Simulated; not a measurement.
# Which site? a vacancy of N in random wurtzite alloy of AlN and GaN (72 atoms), part 3 of 3

At which site of random wurtzite alloy of AlN and GaN (72 atoms) does a vacancy of N cost least, and what about the site decides it?

Kohn-Sham DFT, r2SCAN, PAW (set soft_2), plane waves.

The cell: 18 Ga, 36 N and 18 Al. The Brillouin zone is sampled at Γ only, in a cell whose shortest periodic width is 8 Å.

So far. Step 8 (Vacancy of N, site N72): The relaxation converged after 5 steps, 0.219 eV below its start, with a largest force component of 0.040 eV/Å.

## Step 9: Vacancy of N, site N70

The site has 4 bonded neighbours (AlGa3) at 1.93 Å on average. 

File input.yaml:

```yaml
crystal:
  lattice:
    - [9.4515, 0.0, 0.0]
    - [-4.72575, 8.18524, 0.0]
    - [0.0, 0.0, 10.167]
  atoms:
    [... atom lines 1 to 66 left out ...]
    - { symbol: Ga, position: [0.77756, 0.88733, 0.25016] }
    - { symbol: "N", position: [0.66368, 0.66106, 0.313] }
    - { symbol: Al, position: [0.66531, 0.66546, 0.50055], spin: 0.6 }
    - { symbol: Ga, position: [0.77804, 0.88828, 0.74807], spin: 0.6 }
    - { symbol: "N", position: [0.66351, 0.6617, 0.80685] }
magnetization:
  spin_polarized: true
kpoints:
  mp_grid: { grid: [1, 1, 1] }
hamiltonian:
  xc: r2scan
scf:
  occupations: { method: fermi_dirac, width: 0.025 }
  lower_state_search: "off"
output:
  forces: true
  eigenvalues: true
relax:
  f_tol: 0.05
  max_steps: 90
```

On the command line:

```
dft run input.yaml --threads 4 --pin off --max-ram 8192MiB --backend cpu --events-out ev --progress --plain --runs-dir out
```

Numbers of over 12 decimals in the logs are rounded to 6 here.

The log of the run:

```text
[...]
Crystal: 71 atoms, lattice volume = 786.548 Å³
Basis set: ecut = 500 eV, 19957 PW (Γ), exchange–correlation on 288×288×300 points (64 copies of the dense FFT grid, shifted against one another)
Bands: 304, of which v1, the nominal top of the filled ones, is band 232 counted from 1 (231 counted from 0)
Symmetry: 1 space group operations
[...]
k-points: 1
[...]
Starting moments: Σ|m| = 2.4 μB on 4 of 71 sites
[...]
SCF iter   1: F=-91446.170313 eV  HF=-91519.521033 eV  |F-HF|=7.34e1  |Δ(HF+E_count)|=         —  Δρ=6.58e-2 (↑6.04e-2 ↓6.58e-2)  dr2=1.20e2  dr2_τ=3.66e0  dr2_m=2.30e0  M=0.953 μB ∫|m|=1.097 μB  β_m=0.30  ethr=3.10e-3  ⟨swp⟩=6.0  Hψ=2405  notcnv=0  defer=10
[...]
SCF iter   3: F=-91493.750097 eV  HF=-91493.199321 eV  |F-HF|=5.51e-1  |Δ(HF+E_count)|=    4.64e0  Δρ=1.94e-2 (↑1.75e-2 ↓1.94e-2)  dr2=4.88e0  dr2_τ=2.07e-1  dr2_m=5.76e-1  M=1.000 μB ∫|m|=1.157 μB  β_m=0.30  ethr=3.10e-3  ⟨swp⟩=5.5  Hψ=1702  notcnv=0  defer=132  κ⁻¹=9.0e-3(r=2)
[...]
SCF iter   7: F=-91494.298877 eV  HF=-91494.285970 eV  |F-HF|=1.29e-2  |Δ(HF+E_count)|=   9.93e-3  Δρ=2.37e-3 (↑2.37e-3 ↓2.29e-3)  dr2=1.63e-3  dr2_τ=6.78e-5  dr2_m=3.87e-2  M=1.000 μB ∫|m|=1.169 μB  β_m=1.20  ethr=3.53e-6  ⟨swp⟩=2.0  Hψ=856  notcnv=0  defer=132
[...]
SCF iter  13: F=-91494.304716 eV  HF=-91494.304712 eV  |F-HF|=3.83e-6  |Δ(HF+E_count)|=   2.83e-6  Δρ=7.78e-6 (↑6.81e-6 ↓7.78e-6)  dr2=1.82e-6  dr2_τ=8.27e-9  dr2_m=4.53e-8  M=1.000 μB ∫|m|=1.212 μB  ethr=2.50e-9  ⟨swp⟩=2.0  Hψ=1911  notcnv=0
SCF 1 converged in 13 iterations: F = -91494.304716 eV  dr2 = 1.82e-6
[...]
relax step   1: F+E_penalty+E_count = -91494.30471617 eV  Δ(F+E_penalty+E_count) = +0.000e0 eV  max|allowed force component| = 9.698e-1 eV/Å  Δτ_max = 0.0000 Å  (13 SCF iters, dr2 threshold 6.25e-5 eV, accepted)
[...]
relax step   2: F+E_penalty+E_count = -91494.49488240 eV  Δ(F+E_penalty+E_count) = -1.902e-1 eV  max|allowed force component| = 3.068e-1 eV/Å  Δτ_max = 0.0972 Å  (8 SCF iters, dr2 threshold 5.88e-5 eV, accepted)
[...]
relax step   3: F+E_penalty+E_count = -91494.52874646 eV  Δ(F+E_penalty+E_count) = -3.386e-2 eV  max|allowed force component| = 1.754e-1 eV/Å  Δτ_max = 0.0337 Å  (8 SCF iters, dr2 threshold 5.88e-6 eV, accepted)
[...]
relax step   4: F+E_penalty+E_count = -91494.53625375 eV  Δ(F+E_penalty+E_count) = -7.507e-3 eV  max|allowed force component| = 9.327e-2 eV/Å  Δτ_max = 0.0150 Å  (8 SCF iters, dr2 threshold 3.08e-6 eV, accepted)
[...]
relax step   5: F+E_penalty+E_count = -91494.53831494 eV  Δ(F+E_penalty+E_count) = -2.061e-3 eV  max|allowed force component| = 2.016e-2 eV/Å  Δτ_max = 0.0137 Å  (9 SCF iters, accepted)
[...]
SCF iter   2: F=-91494.538315 eV  HF=-91494.538315 eV  |F-HF|=3.70e-8  |Δ(HF+E_count)|=   3.67e-8  Δρ=9.49e-7 (↑9.43e-7 ↓9.49e-7)  dr2=2.21e-8  dr2_τ=1.33e-10  dr2_m=1.76e-11  M=1.000 μB ∫|m|=1.225 μB  ethr=8.10e-12  ⟨swp⟩=3.0  Hψ=1186  notcnv=0
SCF 6 converged in 2 iterations: F = -91494.538315 eV  dr2 = 2.21e-8
SCF converged after 2 iterations
[...]
Magnetization: 1.0000 μB (232.0000 up, 231.0000 down)
Absolute magnetization: 1.2136 μB (∫|ρ↑−ρ↓|, with the PAW one-centre terms)
[...]
Per-site moments (μB) at R_I (Å): [(0.00231498, 0.798704), (0.00281635, 0.780815), (0.000473128, 0.776902), (0.044849, 0.776902), (0.021655, 0.807216), [...]
Free energy (F): -91494.538315 eV
[...]
Internal energy: -91494.538315 eV  (E = F + TS)
E sigma→0 (E₀):  -91494.538315 eV
Fermi energy:    11.328096 eV
[...]
Σ components = -91494.538315   (vs F -91494.538315, Δ=0.00e0)
--- Forces (eV/Å), atoms counted from 1 ---
  atom   1  Ga     0.00498589    -0.00083630     0.00883250
  atom   2  N     -0.00104967    -0.00371893    -0.00958207
  atom   3  Al     0.00355061     0.00095331     0.00742278
  atom   4  N      0.00955432    -0.00348550    -0.01109516
[...]
atom  71  N     -0.00186413     0.00215078    -0.00206907
  max |Σ_I F_I| component: 1.51e-3 eV/Å
--- Band table (eV) ---
[...]
--- Relaxed structure (5 steps of the walk, 5 accepted, 0 SCFs on fresh bases) ---
  F+E_penalty+E_count = -91494.53831494 eV   max|allowed force component| = 2.016e-2 eV/Å
  atoms:
    - { symbol: Ga, position: [0.00164893, 0.00198865, 0.000612378] }
    - { symbol: N, position: [0.114363, 0.229150, 0.060457] }
    - { symbol: Al, position: [0.114436, 0.226191, 0.246929] }
    - { symbol: N, position: [0.0087649, 0.00621914, 0.301128] }
[...]
- { symbol: N, position: [0.659170, 0.653237, 0.813006] }
```

It took 6.6 min on 4 threads of Arm Neoverse V1, shared host; peak memory 3 GiB; 26 min of CPU time.

The relaxation converged after 5 steps, 0.234 eV below its start, with a largest force component of 0.020 eV/Å.

## Step 10: The sites compared

All these cells hold the same atoms, so their energies can be compared with no chemical potential.

| site | neighbours | mean distance (Å) | atoms within 6 Å | energy over the best site (eV) | before relaxation (eV) | gain on relaxing (eV) | moment (μB) |
| --- | --- | --- | --- | --- | --- | --- | --- |
| N54 | Ga4 | 1.94 | 90 | 0.00 | 0.00 | 0.25 | 1.0 |
| N70 | AlGa3 | 1.93 | 84 | 0.34 | 0.32 | 0.23 | 1.0 |
| N60 | Al2Ga2 | 1.93 | 87 | 0.95 | 0.91 | 0.22 | 1.0 |
| N72 | Al2Ga2 | 1.92 | 86 | 0.97 | 0.93 | 0.22 | 1.0 |
| N28 | Al3Ga | 1.92 | 85 | 1.60 | 1.51 | 0.16 | 1.0 |

Neighbours are those of the relaxed host within 2.33 Å (N-Al), 2.38 Å (N-Ga); other pairs aren't counted.

## Step 11: Outcome

The cheapest site is N54 (4 neighbours, Ga4); the dearest, N28 (4 neighbours, Al3Ga), costs 1.6 eV more. The make-up of the first shell tracks the energy: each Ga neighbour changes it by about -0.54 eV, over 4 kinds of shell. Relaxation gains 0.16 to 0.25 eV and leaves the best site the same.

**Limits.** Defects are neutral and interact with their images. The reference ran with fermi-dirac smearing of 0.05 eV, but 5 of the 5 defect cells with fermi-dirac smearing of 0.025 eV, spin polarised. In the spin-polarised runs the search for a state of lower energy was switched off. Only 5 of the 36 N sites were tried; unless symmetry makes the others alike to these, a cheaper one may exist. A local or semilocal functional tends to spread out the unpaired spin of such defects. The host structure and its lattice constant were typed by rule, without a check against the phase diagram.

The DFT runs together took 39 min of wall time.

[Logs are printed without paths, hosts, clocks, repeated set-up lines and the standing remarks that a program may print on its own settings, such as how far it seeks lower states.]

[Hosts, paths, dates, database ids (printed as entryN), source tags and the programs' standing remarks are cut or masked in the printed files.]
